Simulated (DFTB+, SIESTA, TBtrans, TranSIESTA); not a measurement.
## Transport through C4 chain between two Ag chains (relaxed at zero bias, lead layers held)

Aim: how much does the transmission of C4 chain between two Ag chains (relaxed at zero bias, lead layers held) hang on the level of theory, and what does each level cost? The current runs along the third cell vector; the first and last atoms are layers of the leads.

Main program and level: SIESTA 5.4.2, TranSIESTA 5.4.2, TBtrans 5.4.2, DFTB+ 25.1 with libNEGF and DFTB+ 25.1; PBE, numerical atomic orbitals (DZP), PseudoDojo norm-conserving files converted to PSML; other levels are named step by step, in the first sound run; inputs show where later runs differ.

**1. The starting structure**

The cell holds 14 atoms: 10 Ag and 4 C. Cell: a = 9.000 Å, b = 9.000 Å, c = 31.568 Å, α = 90.0°, β = 90.0°, γ = 90.0°. Regions: left electrode layer, 3 atoms (3 Ag); scattering region, 8 atoms (4 Ag and 4 C); right electrode layer, 3 atoms (3 Ag). Vacuum lies along a and b. The structure's axis is c.

**2. Relaxation with the leads held**

The cell was put together by a script, and a conductance hangs on how the channel binds, so the channel relaxes first, in a cell of fixed length. The input lists the atoms that are held; the electrode layers are among them, since they must match the electrode run.

The input, RELAX.fdf:

```
SystemLabel RELAX
NumberOfAtoms 14
NumberOfSpecies 2
%block ChemicalSpeciesLabel
  1 47 Ag
  2 6 C
%endblock ChemicalSpeciesLabel
LatticeConstant 1.0 Ang
%block LatticeVectors
  9.000000 0.000000 0.000000
  0.000000 9.000000 0.000000
  0.000000 0.000000 31.568400
%endblock LatticeVectors
AtomicCoordinatesFormat Ang
%block AtomicCoordinatesAndAtomicSpecies
  4.500000 4.500000 1.330000 1
  4.500000 4.500000 3.990000 1
  4.500000 4.500000 6.650000 1
  4.500000 4.500000 9.310000 1
  4.500000 4.500000 11.970000 1
  4.500000 4.500000 13.884200 2
  4.500000 4.500000 15.114200 2
  4.500000 4.500000 16.454200 2
  4.500000 4.500000 17.684200 2
  4.500000 4.500000 19.598400 1
  4.500000 4.500000 22.258400 1
  4.500000 4.500000 24.918400 1
  4.500000 4.500000 27.578400 1
  4.500000 4.500000 30.238400 1
%endblock AtomicCoordinatesAndAtomicSpecies
XC.Functional GGA
XC.Authors PBE
PAO.BasisSize DZP
PAO.EnergyShift 0.01 Ry
PAO.SplitNorm 0.15
Mesh.Cutoff 300 Ry
ElectronicTemperature 800 K
Spin non-polarized
MaxSCFIterations 100
SCF.MustConverge false
SCF.DM.Tolerance 0.0002
SCF.H.Tolerance 0.002 eV
SCF.Mixer.Method Pulay
SCF.Mixer.Weight 0.1
SCF.Mixer.History 10
WriteMullikenPop 1
%block kgrid.MonkhorstPack
  1 0 0 0.0
  0 1 0 0.0
  0 0 3 0.0
%endblock kgrid.MonkhorstPack
MD.TypeOfRun Broyden
MD.Steps 40
MD.MaxForceTol 0.05 eV/Ang
MD.MaxDispl 0.15 Ang
Geometry.Must.Converge false
WriteForces true
WriteMDXmol true
%block Geometry.Constraints
  atom [1 -- 3]
  atom [12 -- 14]
%endblock Geometry.Constraints
```

On the command line:

```
> OMP_NUM_THREADS=1 mpirun -n 2 siesta RELAX.fdf > relax.out
```

Log:

```text
[set-up: chosen lines alone; mixer, timer, moment and ruler lines and repeats of a warning are left out throughout]
                           *  WELCOME TO SIESTA  *
reinit: Reading from file RELAX.fdf
reinit: System Label: RELAX
Semicore shell(s) with  8 electrons included in the valence for Ag
%block PAO.Basis                 # Define Basis set
# WARNING: This information might be incomplete!
Ag                    5                    # Species label, number of l-shells
 n=4   0   1                         # n, l, Nzeta
   2.481
   1.000
 n=5   0   2                         # n, l, Nzeta
   6.899      5.057
   1.000      1.000
 n=4   1   1                         # n, l, Nzeta
   2.799
   1.000
 n=5   1   1                         # n, l, Nzeta
   6.899
   1.000
 n=4   2   2                         # n, l, Nzeta
   4.369      2.859
   1.000      1.000
C                     2                    # Species label, number of l-shells
 n=2   0   2                         # n, l, Nzeta
   4.484      3.048
   1.000      1.000
 n=2   1   2 P   1                   # n, l, Nzeta, Polarization, NzetaPol
   5.436      3.692
   1.000      1.000
%endblock PAO.Basis
siesta: System type = chain
initatomlists: Number of atoms, orbitals, and projectors:     14   242   212
redata: Spin configuration                          = none
redata: Mesh Cutoff                                 =   300.0000 Ry
redata: Max. number of SCF Iter                     =      100
Total number of electrons:   206.000000
siesta: k-grid: Number of k-points = 2
  [ 1 -- 3 ]
  [ 12 -- 14 ]
                        Begin Broyden opt. move =      0
Attempting to read DM from file... Failed...
InitMesh: MESH = 96 x 96 x 360 = 3317760
InitMesh: Mesh cutoff (required, used) =   300.000   314.456 Ry
[...]
iscf     Eharris(eV)        E_KS(eV)     FreeEng(eV)     dDmax    Ef(eV) dHmax(eV)
   scf:    1   -42371.203573   -42655.645166   -42656.060450  1.902131 -2.231755 36.265968
   scf:    2   -42790.901697   -42762.861626   -42763.123547  1.180404 -3.462821 23.319945
   scf:    3   -42780.400794   -42785.230293   -42785.311530  0.703308 -4.044708 11.287039
   scf:    4   -42791.630404   -42792.781727   -42793.034566  0.224503 -4.194657  4.544634
   scf:    5   -42788.198676   -42790.754448   -42791.019060  0.076708 -4.131066  7.787319
   scf:    6   -42771.681250   -42783.696633   -42783.904096  0.219950 -4.239265 14.935063
   scf:    7   -42791.061583   -42794.826826   -42794.968315  0.296024 -4.561363  2.862560
   scf:    8   -42791.921033   -42793.630454   -42793.700658  0.055527 -4.605488  5.942316
   scf:    9   -42791.182150   -42794.428791   -42794.673797  0.134014 -4.499073  3.493510
   scf:   10   -42794.664996   -42795.063830   -42795.238538  0.093776 -4.563764  1.152149
   scf:   11   -42794.962797   -42795.079376   -42795.286545  0.041482 -4.541306  0.575276
   scf:   12   -42795.108632   -42795.105153   -42795.301100  0.010236 -4.548839  0.108312
[... 142 or more further cycles, with the geometry moves between them ...]
   scf:    2   -42791.728834   -42794.270361   -42794.375752  0.084828 -4.611182  4.918060
   scf:    3   -42795.447536   -42795.463070   -42795.669504  0.080952 -4.544324  0.081620
   scf:    4   -42795.461305   -42795.462302   -42795.669838  0.000976 -4.543560  0.014270
   scf:    5   -42795.461209   -42795.461779   -42795.669834  0.000487 -4.543170  0.016751
   scf:    6   -42795.462294   -42795.462042   -42795.669849  0.000232 -4.543333  0.001804
   scf:    7   -42795.462518   -42795.462286   -42795.669840  0.000237 -4.543489  0.013314
   scf:    8   -42795.461967   -42795.462129   -42795.669848  0.000153 -4.543377  0.003289
   scf:    9   -42795.462038   -42795.462083   -42795.669849  0.000045 -4.543342  0.000444
SCF Convergence by DM+H criterion
max |DM_out - DM_in|         :     0.0000447300
max |H_out - H_in|      (eV) :     0.0004443591
SCF cycle converged after 9 iterations
[...]
siesta: E_KS(eV) =           -42795.4621
[...]
Max    0.051682    constrained
[...]
Begin Broyden opt. move =     12
[...]
InitMesh: MESH = 96 x 96 x 360 = 3317760
InitMesh: Mesh cutoff (required, used) =   300.000   314.456 Ry
[...]
iscf     Eharris(eV)        E_KS(eV)     FreeEng(eV)     dDmax    Ef(eV) dHmax(eV)
   scf:    1   -42795.449844   -42795.462888   -42795.669475  0.001359 -4.543686  0.084393
   scf:    2   -42793.797586   -42794.899201   -42795.145711  0.049737 -4.509375  3.129867
   scf:    3   -42795.512178   -42795.462090   -42795.669860  0.048476 -4.542869  0.008918
   scf:    4   -42795.461852   -42795.461973   -42795.669865  0.000115 -4.542807  0.001776
SCF Convergence by DM+H criterion
max |DM_out - DM_in|         :     0.0001150793
max |H_out - H_in|      (eV) :     0.0017763104
SCF cycle converged after 4 iterations
[...]
siesta: E_KS(eV) =           -42795.4620
[...]
Max    0.002015    constrained
[...]
outcoor: Relaxed atomic coordinates (Ang):
[...]
siesta: Final energy (eV):
siesta:  Band Struct. =   -6301.531382
siesta:       Kinetic =   14947.862335
siesta:       Hartree =   33100.753002
siesta:         Edftu =       0.000000
siesta:       Eso     =       0.000000
siesta:    Ext. field =       0.000000
siesta:         Exch. =   -6176.106373
siesta:         Corr. =    -353.800598
siesta:     Bulk bias =       0.000000
siesta:   Exch.-corr. =   -6529.906972
siesta:  Ion-electron =  -81930.585500
siesta:       Ion-ion =   -2383.584838
siesta:       Ekinion =       0.000000
siesta: D3 dispersion =       0.000000
siesta:         Total =  -42795.461973
siesta:         Fermi =      -4.542807
siesta: Atomic forces (eV/Ang):
siesta:      1   -0.000000   -0.000000    0.053924
siesta:      2    0.000000    0.000000   -0.076356
siesta:      3   -0.000000   -0.000000   -0.427377
siesta:      4   -0.000000    0.000000   -0.000195
siesta:      5   -0.000000    0.000000    0.000335
siesta:      6    0.000000    0.000000   -0.000168
siesta:      7   -0.000000    0.000000   -0.001861
siesta:      8    0.000000    0.000000    0.002015
siesta:      9   -0.000000    0.000000    0.000026
siesta:     10   -0.000000    0.000000   -0.000348
siesta:     11   -0.000000    0.000000    0.000202
siesta:     12   -0.000000    0.000000    0.427376
siesta:     13    0.000000   -0.000000    0.076354
siesta:     14    0.000000    0.000000   -0.053928
siesta: ----------------------------------------
siesta:    Tot   -0.000000    0.000001   -0.000001
[...]
WARNING: BASIS_ENTHALPY and BASIS_HARRIS_ENTHALPY files are deprecated. They will be removed in future releases.
[...]
Mulliken Atomic Populations:
Atom #   charge [q] valence [e]  Species
     1     0.009907   18.990093  Ag
     2    -0.008907   19.008907  Ag
     3     0.041151   18.958849  Ag
     4    -0.017241   19.017241  Ag
     5     0.125351   18.874649  Ag
     6    -0.162996    4.162996  C
     7     0.012729    3.987271  C
     8     0.012735    3.987265  C
     9    -0.162992    4.162992  C
    10     0.125349   18.874651  Ag
    11    -0.017240   19.017240  Ag
    12     0.041152   18.958848  Ag
    13    -0.008906   19.008906  Ag
    14     0.009907   18.990093  Ag
--------------------
 Total    -0.000000
[...]
Job completed
Job completed
```

Elapsed: 4.2 min, on 2 MPI ranks of Intel Xeon Platinum 8559C (Emerald Rapids), shared host; peak memory 0.84 GiB.

The steps of the relaxation:

```csv
step,energy less that of the first step (eV)
1,0.0000
2,0.6163
3,-0.1899
4,-0.2509
5,-0.3226
6,-0.2925
7,-0.3517
8,-0.3495
9,-0.3580
10,-0.3579
11,-0.3582
12,-0.3582
```

The atoms that moved most (Å):

```csv
atom,dx,dy,dz,length
Ag10,0.000,0.000,0.140,0.140
Ag5,0.000,0.000,-0.140,0.140
Ag11,0.000,0.000,0.102,0.102
Ag4,0.000,0.000,-0.102,0.102
C9,0.000,0.000,0.057,0.057
C6,0.000,0.000,-0.057,0.057
C8,0.000,0.000,0.011,0.011
C7,0.000,0.000,-0.011,0.011
```

The relaxed structure:

```xyz
14
Lattice="9.0000 0.0000 0.0000 0.0000 9.0000 0.0000 0.0000 0.0000 31.5684" Properties=species:S:1:pos:R:3
Ag    4.5000    4.5000    1.3300
Ag    4.5000    4.5000    3.9900
Ag    4.5000    4.5000    6.6500
Ag    4.5000    4.5000    9.2077
Ag    4.5000    4.5000   11.8297
C     4.5000    4.5000   13.8267
C     4.5000    4.5000   15.1034
C     4.5000    4.5000   16.4650
C     4.5000    4.5000   17.7417
Ag    4.5000    4.5000   19.7387
Ag    4.5000    4.5000   22.3607
Ag    4.5000    4.5000   24.9184
Ag    4.5000    4.5000   27.5784
Ag    4.5000    4.5000   30.2384
```

This step gave:

- free energy: -42795.6699 eV
- Fermi energy: -4.543 eV
- orbitals: 242
- largest force component on a free atom: 0.002015 eV/Å
- geometry steps: 13

The path lists 12 of the run's 13 geometries; the energy of the last one is missing from the table. From the first geometry to the last the energy changes by -0.358 eV.

**3. The electrode**

This step: PBE, numerical atomic orbitals (DZP), PseudoDojo norm-conserving files converted to PSML; periodic bulk run (SIESTA 5.4.2).

System of this step: principal layer of the lead. The cell holds 3 atoms: 3 Ag. Its edges and angles: a = 9.000 Å, b = 9.000 Å, c = 7.980 Å, α = 90.0°, β = 90.0°, γ = 90.0°. Vacuum lies along a and b. The structure's axis is c.

The half-infinite leads enter through self-energies, which come from the Hamiltonian of one bulk principal layer. This run also gives the lead's Fermi level, to which the junction is matched.

The input, ELEC.fdf:

```
SystemLabel ELEC
NumberOfAtoms 3
NumberOfSpecies 2
%block ChemicalSpeciesLabel
  1 47 Ag
  2 6 C
%endblock ChemicalSpeciesLabel
LatticeConstant 1.0 Ang
%block LatticeVectors
  9.000000 0.000000 0.000000
  0.000000 9.000000 0.000000
  0.000000 0.000000 7.980000
%endblock LatticeVectors
AtomicCoordinatesFormat Ang
%block AtomicCoordinatesAndAtomicSpecies
  4.500000 4.500000 1.330000 1
  4.500000 4.500000 3.990000 1
  4.500000 4.500000 6.650000 1
%endblock AtomicCoordinatesAndAtomicSpecies
XC.Functional GGA
XC.Authors PBE
PAO.BasisSize DZP
PAO.EnergyShift 0.01 Ry
PAO.SplitNorm 0.15
Mesh.Cutoff 300 Ry
ElectronicTemperature 300 K
Spin non-polarized
MaxSCFIterations 200
SCF.MustConverge true
SCF.DM.Tolerance 0.0001
SCF.H.Tolerance 0.001 eV
SCF.Mixer.Method Pulay
SCF.Mixer.Weight 0.1
SCF.Mixer.History 10
WriteMullikenPop 1
%block kgrid.MonkhorstPack
  1 0 0 0.0
  0 1 0 0.0
  0 0 38 0.0
%endblock kgrid.MonkhorstPack
Diag.ParallelOverK true
TS.HS.Save true
TS.DE.Save true
```

On the command line:

```
> OMP_NUM_THREADS=1 mpirun -n 2 siesta ELEC.fdf > dzp.lead.out
```

Log:

```text
[set-up: chosen lines alone; mixer, timer, moment and ruler lines and repeats of a warning are left out throughout]
                           *  WELCOME TO SIESTA  *
reinit: Reading from file ELEC.fdf
reinit: System Label: ELEC
Semicore shell(s) with  8 electrons included in the valence for Ag
%block PAO.Basis                 # Define Basis set
# WARNING: This information might be incomplete!
Ag                    5                    # Species label, number of l-shells
 n=4   0   1                         # n, l, Nzeta
   2.481
   1.000
 n=5   0   2                         # n, l, Nzeta
   6.899      5.057
   1.000      1.000
 n=4   1   1                         # n, l, Nzeta
   2.799
   1.000
 n=5   1   1                         # n, l, Nzeta
   6.899
   1.000
 n=4   2   2                         # n, l, Nzeta
   4.369      2.859
   1.000      1.000
C                     2                    # Species label, number of l-shells
 n=2   0   2                         # n, l, Nzeta
   4.484      3.048
   1.000      1.000
 n=2   1   2 P   1                   # n, l, Nzeta, Polarization, NzetaPol
   5.436      3.692
   1.000      1.000
%endblock PAO.Basis
siesta: System type = chain
initatomlists: Number of atoms, orbitals, and projectors:      3    57    54
redata: Spin configuration                          = none
redata: Mesh Cutoff                                 =   300.0000 Ry
redata: Max. number of SCF Iter                     =      200
Total number of electrons:    57.000000
siesta: k-grid: Number of k-points = 20
Attempting to read DM from file... Failed...
InitMesh: MESH = 96 x 96 x 90 = 829440
InitMesh: Mesh cutoff (required, used) =   300.000   314.456 Ry
[...]
iscf     Eharris(eV)        E_KS(eV)     FreeEng(eV)     dDmax    Ef(eV) dHmax(eV)
   scf:    1   -12604.166376   -12630.587308   -12630.607920  1.592532 -2.130431 16.119128
   scf:    2   -12648.560382   -12640.744767   -12640.755525  0.779220 -3.217904  8.813787
   scf:    3   -12646.080215   -12643.832793   -12643.835399  0.339302 -3.734324  3.520562
   scf:    4   -12644.608542   -12644.356165   -12644.358676  0.166562 -4.059641  0.252267
   scf:    5   -12644.359200   -12644.357810   -12644.360325  0.007022 -4.098247  0.123864
   scf:    6   -12644.358644   -12644.358307   -12644.360826  0.005662 -4.130883  0.020474
   scf:    7   -12644.358333   -12644.358324   -12644.360843  0.001091 -4.134636  0.000817
mix: Pulay -- inversion failed, > SVD [rank/size] 4 / 6
   scf:    8   -12644.358324   -12644.358324   -12644.360843  0.000018 -4.134666  0.000463
SCF Convergence by DM+H criterion
max |DM_out - DM_in|         :     0.0000178930
max |H_out - H_in|      (eV) :     0.0004628693
SCF cycle converged after 8 iterations
[...]
siesta: E_KS(eV) =           -12644.3583
[...]
Max    0.000000    constrained
[...]
siesta: Final energy (eV):
siesta:  Band Struct. =   -1810.823449
siesta:       Kinetic =    4360.586715
siesta:       Hartree =    9395.988394
siesta:         Edftu =       0.000000
siesta:       Eso     =       0.000000
siesta:    Ext. field =       0.000000
siesta:         Exch. =   -1791.401991
siesta:         Corr. =    -100.484602
siesta:     Bulk bias =       0.000000
siesta:   Exch.-corr. =   -1891.886593
siesta:  Ion-electron =  -23379.978572
siesta:       Ion-ion =   -1129.068267
siesta:       Ekinion =       0.000000
siesta: D3 dispersion =       0.000000
siesta:         Total =  -12644.358324
siesta:         Fermi =      -4.134666
[...]
WARNING: BASIS_ENTHALPY and BASIS_HARRIS_ENTHALPY files are deprecated. They will be removed in future releases.
[...]
Mulliken Atomic Populations:
Atom #   charge [q] valence [e]  Species
     1     0.000000   19.000000  Ag
     2     0.000000   19.000000  Ag
     3    -0.000000   19.000000  Ag
--------------------
 Total     0.000000
[...]
Job completed
Job completed
```

Elapsed: 6.4 s, on 2 MPI ranks; peak memory 0.45 GiB.

Numbers from this step:

```
free energy                                    : -12644.3608 eV
Fermi energy                                   : -4.135 eV
orbitals                                       : 57
largest coupling past the next principal layer : 0 eV
```

SIESTA lists orbital radii in bohr. The longest on the lead's atoms, 6.90 bohr, is 3.65 Å, so two such orbitals overlap up to 7.30 Å; the nearest atoms of layers two apart are 10.64 Å apart. The projectors of the pseudopotentials let the Hamiltonian reach a little farther than the overlap.

A principal layer may touch only the next one. The stored Hamiltonian has no element past the next layer.

(Part 1 of 4 ends here.)

[Logs are printed without paths, hosts, clocks, repeated set-up lines and the standing remarks that a program may print on its own settings, such as how far it seeks lower states.]

[Hosts, paths, dates, database ids (printed as entryN), source tags and the programs' standing remarks are cut or masked in the printed files.]

[The hand estimate by Mott's formula is printed only where it lies within 25 % of the full integral.]
